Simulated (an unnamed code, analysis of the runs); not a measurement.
# Scatterers in a linear Zr chain, part 5 of 7

Aim: how strongly do single defects scatter electrons in this chain?

unnamed code; DFT PBE, plane waves, PAW; relaxation of a chain's period (the session's first sound run).

So far, conductance of the junction (G₀): step 5 (the open system, 12 atoms) 1.70; step 8 (transmission between the leads, 12 atoms) 1.17.

## (9) Conductance and thermopower from T(E), 12 atoms (run 2)

This step: Landauer integrals over the computed T(E), interpolated linearly between its energies (analysis of the runs above).

Numbers from this step:

```
conductance at 300 K, interpolated from T(E) : 1.165 G₀
thermopower at 300 K                         : 2.111 μV/K
spin polarisation of the transmission        : -14.89 %
```

T(E) held rigid; rough near sharp steps of T(E). Table of conductance at 300 K by shift of the leads' level:

```
shift of the leads' level (eV)  conductance at 300 K (G₀)
                          -1.6                      0.695
                          -1.4                       1.48
                          -1.2                       1.70
                          -1.0                       2.21
                          -0.8                       1.94
                          -0.6                       1.67
                          -0.4                       1.48
                          -0.2                       1.25
                           0.0                       1.17
                           0.2                       1.21
                           0.4                       1.13
                           0.6                      0.834
                           0.8                      0.851
                           1.0                      0.799
                           1.2                      0.751
                           1.4                      0.647
                           1.6                      0.309
```

T(E) held rigid; rough near sharp steps of T(E). Thermopower at 300 K against shift of the leads' level:

shift of the leads' level (eV), thermopower at 300 K (μV/K) and a bar from the least value:
```
    -1.65      -13.4 ########
    -1.55      -36.4 
    -1.40      -12.3 ########
    -1.30       -0.2 #############
    -1.20      -13.3 ########
    -1.10       -9.5 #########
    -0.95        2.6 ##############
    -0.85        6.7 ###############
    -0.75        6.4 ###############
    -0.65        4.9 ##############
    -0.50        3.4 ##############
    -0.40        8.3 ################
    -0.30        5.7 ###############
    -0.15        2.9 ##############
    -0.05        2.5 ##############
     0.05        1.4 #############
     0.15       -3.9 ###########
     0.30        1.3 #############
     0.40       21.3 ####################
     0.50       10.2 ################
     0.65        1.2 #############
     0.75       -2.4 ############
     0.85       -8.6 ##########
     0.95       11.4 #################
     1.10        1.7 #############
     1.20        2.7 ##############
     1.30        5.2 ###############
     1.40        9.7 ################
     1.55       37.7 ##########################
     1.65       49.5 ##############################
```

The two levels move by half the bias each and T(E) is held rigid. The current from the zero-bias T(E) by bias:

```
bias (V)  current from the zero-bias T(E) (μA)
   0.000                                     0
   0.100                                  9.03
   0.200                                  18.1
   0.300                                  27.3
   0.400                                  36.6
   0.500                                  46.4
   0.600                                  56.8
   0.700                                  67.3
   0.800                                  77.5
   0.900                                  87.5
   1.000                                  97.2
   1.100                                   107
   1.200                                   116
   1.300                                   126
   1.400                                   136
   1.500                                   146
   1.600                                   157
   1.700                                   168
   1.800                                   180
   1.900                                   192
   2.000                                   203
```

The thermopower is 2.11 μV/K. The Lorenz ratio is 1.00, where the Wiedemann-Franz law gives 1. Moving the level by up to 0.1 eV either way gives -0.097 to 2.8 μV/K.

## (10) Relaxing the junction, 14 atoms

This step: DFT PBE, plane waves, PAW; relaxation of a junction in a chain, ends held (unnamed code).

System of this step: linear Zr chain, CC set into the chain. The cell holds 14 atoms: 12 Zr and 2 C. Its edges and angles: a = 7.500 Å, b = 7.500 Å, c = 33.246 Å, α = 90.0°, β = 90.0°, γ = 90.0°. Regions: held atoms, 7 atoms (7 Zr); free atoms, 7 atoms (5 Zr and 2 C). Vacuum lies along a and b. The structure's axis is c.

7 atoms at the defect are free to relax, while 7 stay where the perfect chain has them, so that the ends still repeat as a lead.

Input file input.yaml:

```yaml
crystal:
  lattice:
    - [7.5, 0.0, 0.0]
    - [0.0, 7.5, 0.0]
    - [0.0, 0.0, 33.2463865768]
  atoms:
    - { symbol: Zr, position: [0.5, 0.5, 0.0], spin: 0.55 }
    - { symbol: Zr, position: [0.5, 0.5, 0.076355131], spin: 0.55 }
    - { symbol: Zr, position: [0.5, 0.5, 0.152710263], spin: 0.55 }
    - { symbol: Zr, position: [0.5, 0.5, 0.229065394], spin: 0.55 }
    - { symbol: Zr, position: [0.5, 0.5, 0.305420525], spin: 0.55 }
    - { symbol: Zr, position: [0.5, 0.5, 0.381775657], spin: 0.55 }
    - { symbol: Zr, position: [0.5, 0.5, 0.458130788], spin: 0.55 }
    - { symbol: Zr, position: [0.5, 0.5, 0.618224343], spin: 0.55 }
    - { symbol: Zr, position: [0.5, 0.5, 0.694579475], spin: 0.55 }
    - { symbol: Zr, position: [0.5, 0.5, 0.770934606], spin: 0.55 }
    - { symbol: Zr, position: [0.5, 0.5, 0.847289737], spin: 0.55 }
    - { symbol: Zr, position: [0.5, 0.5, 0.923644869], spin: 0.55 }
    - { symbol: C, position: [0.5, 0.5, 0.529852868] }
    - { symbol: C, position: [0.5, 0.5, 0.568052508] }
magnetization:
  spin_polarized: true
kpoints:
  mp_grid: { grid: [1, 1, 2] }
scf:
  occupations: { method: fermi_dirac, width: 0.05 }
hamiltonian:
  xc: pbe
relax:
  constraints: [{ sites: [0, 1, 2, 3, 9, 10, 11] }]
  f_tol: 0.03
  max_steps: 40
```

On the command line:

```console
> dft run input.yaml --threads 4 --pin off --max-ram 8192MiB --backend cpu --events-out ev --progress --plain --runs-dir out
```

Numbers of over 12 decimals in the logs are rounded to 6 here.

The program printed:

```text
[...]
Crystal: 14 atoms, lattice volume = 1870.109 Å³
Basis set: ecut = 420 eV, 36583 PW (Γ), exchange–correlation on 108×108×450 points (8 copies of the dense FFT grid, shifted against one another)
Bands: 96, of which v1, the nominal top of the filled ones, is band 76 counted from 1 (75 counted from 0)
Symmetry: 8 space group operations
[...]
k-points: 2
[...]
Starting moments: Σ|m| = 6.6 μB on 12 of 14 sites
[...]
SCF iter   1: F=—  HF=-50662.790735 eV  |F-HF|=—  |Δ(HF+E_count)|=         —  Δρ=2.23e-2 (↑2.11e-2 ↓2.23e-2)  dr2=8.42e1  dr2_m=1.00e-1  M=4.590 μB ∫|m|=4.651 μB  β_m=0.30  ethr=3.10e-3  ⟨swp⟩=6.8  Hψ=1316  notcnv=0
[...]
SCF iter  32: F=-50659.388422 eV  HF=-50659.388422 eV  |F-HF|=4.07e-7  |Δ(HF+E_count)|=   6.19e-6  Δρ=4.44e-6 (↑4.44e-6 ↓3.41e-6)  dr2=1.08e-6  dr2_m=2.02e-7  M=6.956 μB ∫|m|=7.025 μB  ethr=1.59e-9  ⟨swp⟩=5.0  Hψ=1136  notcnv=0
SCF 1 converged in 32 iterations: F = -50659.388422 eV  dr2 = 1.08e-6
[...]
relax step   1: F+E_penalty+E_count = -50659.38842169 eV  Δ(F+E_penalty+E_count) = +0.000e0 eV  max|allowed force component| = 1.369e1 eV/Å  Δτ_max = 0.0000 Å  (32 SCF iters, dr2 threshold 2.25e-5 eV, accepted)
[...]
SCF iter  13: F=-50661.605423 eV  HF=-50661.605425 eV  |F-HF|=2.47e-6  |Δ(HF+E_count)|=   1.39e-5  Δρ=7.13e-6 (↑7.13e-6 ↓4.69e-6)  dr2=4.06e-6  dr2_m=4.51e-7  M=7.430 μB ∫|m|=7.501 μB  ethr=1.04e-8  ⟨swp⟩=1.8  Hψ=1158  notcnv=0
SCF 2 converged in 13 iterations: F = -50661.605423 eV  dr2 = 4.06e-6
relax step   2: F+E_penalty+E_count = -50661.60542288 eV  Δ(F+E_penalty+E_count) = -2.217e0 eV  max|allowed force component| = 5.996e0 eV/Å  Δτ_max = 0.1907 Å  (13 SCF iters, dr2 threshold 1.00e-4 eV, accepted)
SCF iter   1: F=—  HF=-50662.193797 eV  |F-HF|=—  |Δ(HF+E_count)|=         —  Δρ=6.81e-3 (↑6.81e-3 ↓6.23e-3)  dr2=8.68e0  dr2_m=3.79e-2  M=7.483 μB ∫|m|=7.593 μB  β_m=0.30  ethr=3.10e-3  ⟨swp⟩=7.2  Hψ=1340  notcnv=0
[...]
SCF iter  13: F=-50662.511047 eV  HF=-50662.511085 eV  |F-HF|=3.81e-5  |Δ(HF+E_count)|=   4.99e-6  Δρ=1.52e-5 (↑1.52e-5 ↓1.29e-5)  dr2=4.31e-5  dr2_m=4.78e-7  M=7.924 μB ∫|m|=8.175 μB  ethr=5.85e-8  ⟨swp⟩=2.8  Hψ=1070  notcnv=0
SCF 3 converged in 13 iterations: F = -50662.511047 eV  dr2 = 4.31e-5
relax step   3: F+E_penalty+E_count = -50662.51104738 eV  Δ(F+E_penalty+E_count) = -9.056e-1 eV  max|allowed force component| = 3.174e0 eV/Å  Δτ_max = 0.1952 Å  (13 SCF iters, dr2 threshold 1.00e-4 eV, accepted)
[...]
relax step   4: F+E_penalty+E_count = -50662.63839032 eV  Δ(F+E_penalty+E_count) = -1.273e-1 eV  max|allowed force component| = 1.419e0 eV/Å  Δτ_max = 0.0697 Å  (7 SCF iters, dr2 threshold 1.00e-4 eV, accepted)
[...]
relax step   5: F+E_penalty+E_count = -50662.70057175 eV  Δ(F+E_penalty+E_count) = -6.218e-2 eV  max|allowed force component| = 6.667e-1 eV/Å  Δτ_max = 0.1912 Å  (9 SCF iters, dr2 threshold 1.00e-4 eV, accepted)
[...]
relax step   6: F+E_penalty+E_count = -50662.71277766 eV  Δ(F+E_penalty+E_count) = -1.221e-2 eV  max|allowed force component| = 1.112e-1 eV/Å  Δτ_max = 0.0502 Å  (7 SCF iters, dr2 threshold 8.88e-5 eV, accepted)
SCF iter   1: F=—  HF=-50662.711067 eV  |F-HF|=—  |Δ(HF+E_count)|=         —  Δρ=2.70e-4 (↑2.70e-4 ↓2.05e-4)  dr2=5.36e-3  dr2_m=5.76e-5  M=7.913 μB ∫|m|=8.081 μB  β_m=0.65  ethr=6.58e-5  ⟨swp⟩=2.2  Hψ=741  notcnv=0
[...]
SCF iter  12: F=-50662.713567 eV  HF=-50662.713567 eV  |F-HF|=2.36e-8  |Δ(HF+E_count)|=   1.12e-8  Δρ=4.52e-7 (↑4.52e-7 ↓2.15e-7)  dr2=2.88e-8  dr2_m=1.19e-9  M=7.913 μB ∫|m|=8.080 μB  ethr=3.99e-11  ⟨swp⟩=2.0  Hψ=1060  notcnv=0
SCF 7 converged in 12 iterations: F = -50662.713567 eV  dr2 = 2.88e-8
relax step   7: F+E_penalty+E_count = -50662.71356671 eV  Δ(F+E_penalty+E_count) = -7.890e-4 eV  max|allowed force component| = 8.227e-3 eV/Å  Δτ_max = 0.0094 Å  (12 SCF iters, accepted)
SCF converged after 12 iterations
Magnetization: 7.9135 μB (79.9567 up, 72.0433 down)
Absolute magnetization: 8.0952 μB (∫|ρ↑−ρ↓|, with the PAW one-centre terms)
[...]
Per-site moments (μB) at R_I (Å): [(0.299399, 1.047145), (0.225214, 1.047145), (0.511064, 1.047145), (0.156644, 0.953225), (0.325750, 0.953225), (0.072780, 0.932627), (0.061271, 0.880532), (0.127204, 0.877314), (0.112323, 0.936973), (0.618353, 1.047145), (0.173565, 1.047145), (0.357467, 1.047145), (0.000960236, 0.515914), (-0.0022189, 0.515914)]
Free energy (F): -50662.713567 eV
[...]
Internal energy: -50662.524263 eV  (E = F + TS)
E sigma→0 (E₀):  -50662.618915 eV
Entropy (-TS):   -0.189304 eV (-13.522 meV/atom)
Fermi energy:    -0.873596 eV
[...]
--- Forces (eV/Å), atoms counted from 1 ---
  atom   1  Zr    -0.00000000     0.00000000     0.22990636
  atom   2  Zr    -0.00000000     0.00000000    -0.02126815
  atom   3  Zr     0.00000000     0.00000000    -0.96852078
  atom   4  Zr    -0.00000000     0.00000000     0.41250022
  atom   5  Zr     0.00000000     0.00000000     0.00769400
  atom   6  Zr    -0.00000000     0.00000000     0.00037484
  atom   7  Zr     0.00000000     0.00000000     0.00822748
  atom   8  Zr    -0.00000000     0.00000000     0.00378074
  atom   9  Zr     0.00000000     0.00000000    -0.00187834
  atom  10  Zr    -0.00000000     0.00000000     1.25519969
  atom  11  Zr     0.00000000     0.00000000    -0.99598518
  atom  12  Zr    -0.00000000     0.00000000     0.07452492
  atom  13  C     -0.00000000     0.00000000    -0.00424292
  atom  14  C      0.00000000     0.00000000    -0.00028406
  max |Σ_I F_I| component: 2.88e-5 eV/Å
--- Relaxed structure (7 steps of the walk, 7 accepted, 0 SCFs on fresh bases) ---
  F+E_penalty+E_count = -50662.71356671 eV   max|allowed force component| = 8.227e-3 eV/Å
  atoms:
    - { symbol: Zr, position: [0.5, 0.5, 0.0] }
    - { symbol: Zr, position: [0.5, 0.5, 0.076355131] }
    - { symbol: Zr, position: [0.5, 0.5, 0.152710] }
    - { symbol: Zr, position: [0.5, 0.5, 0.229065394] }
    - { symbol: Zr, position: [0.5, 0.5, 0.298572] }
    - { symbol: Zr, position: [0.5, 0.5, 0.385484] }
    - { symbol: Zr, position: [0.5, 0.5, 0.453489] }
    - { symbol: Zr, position: [0.5, 0.5, 0.619286] }
    - { symbol: Zr, position: [0.5, 0.5, 0.687608] }
    - { symbol: Zr, position: [0.5, 0.5, 0.770934606] }
    - { symbol: Zr, position: [0.5, 0.5, 0.847289737] }
    - { symbol: Zr, position: [0.5, 0.5, 0.923645] }
    - { symbol: C, position: [0.5, 0.5, 0.517695] }
    - { symbol: C, position: [0.5, 0.5, 0.555315] }
```

Wall time 100 s (4 threads of Intel Xeon Platinum 8488C (Sapphire Rapids), shared host); peak memory 3.7 GiB; 6.3 min of CPU time.

Relaxation path:

```
step  energy less that of the first step (eV)  largest force component (eV/Å)
   1                                   0.0000                         13.6863
   2                                  -2.2170                          5.9960
   3                                  -3.1226                          3.1736
   4                                  -3.2500                          1.4187
   5                                  -3.3121                          0.6667
   6                                  -3.3244                          0.1112
   7                                  -3.3251                          0.0082
```

Forces are held to the 8 operations that the run works with; a distortion that breaks them can't arise in this run.

The atoms that moved most (Å):

```
atom     dx     dy      dz  length
 C14  0.000  0.000  -0.423   0.423
 C13  0.000  0.000  -0.404   0.404
 Zr9  0.000  0.000  -0.232   0.232
 Zr5  0.000  0.000  -0.228   0.228
 Zr7  0.000  0.000  -0.154   0.154
 Zr6  0.000  0.000   0.123   0.123
 Zr8  0.000  0.000   0.035   0.035
```

Numbers from this step:

```
energy at zero smearing : -50662.6189 eV
total moment            : 7.913 μB
absolute moment         : 8.095 μB
```

Site moment by atom:

```
atom  site moment (μB)
 Zr1             0.299
 Zr2             0.225
 Zr3             0.511
 Zr4             0.157
 Zr5             0.326
 Zr6             0.073
 Zr7             0.061
 Zr8             0.127
 Zr9             0.112
Zr10             0.618
Zr11             0.174
Zr12             0.357
 C13             0.001
 C14            -0.002
```

The largest force component on a free atom ends at 0.008 eV/Å, under the limit of 0.03. The first C ends nearest to C at 1.25 Å and Zr at 2.13 Å.

[end of part 5 of 7]

[Logs are printed without paths, hosts, clocks, repeated set-up lines and the standing remarks that a program may print on its own settings, such as how far it seeks lower states.]

[Hosts, paths, dates, database ids (printed as entryN), source tags and the programs' standing remarks are cut or masked in the printed files.]
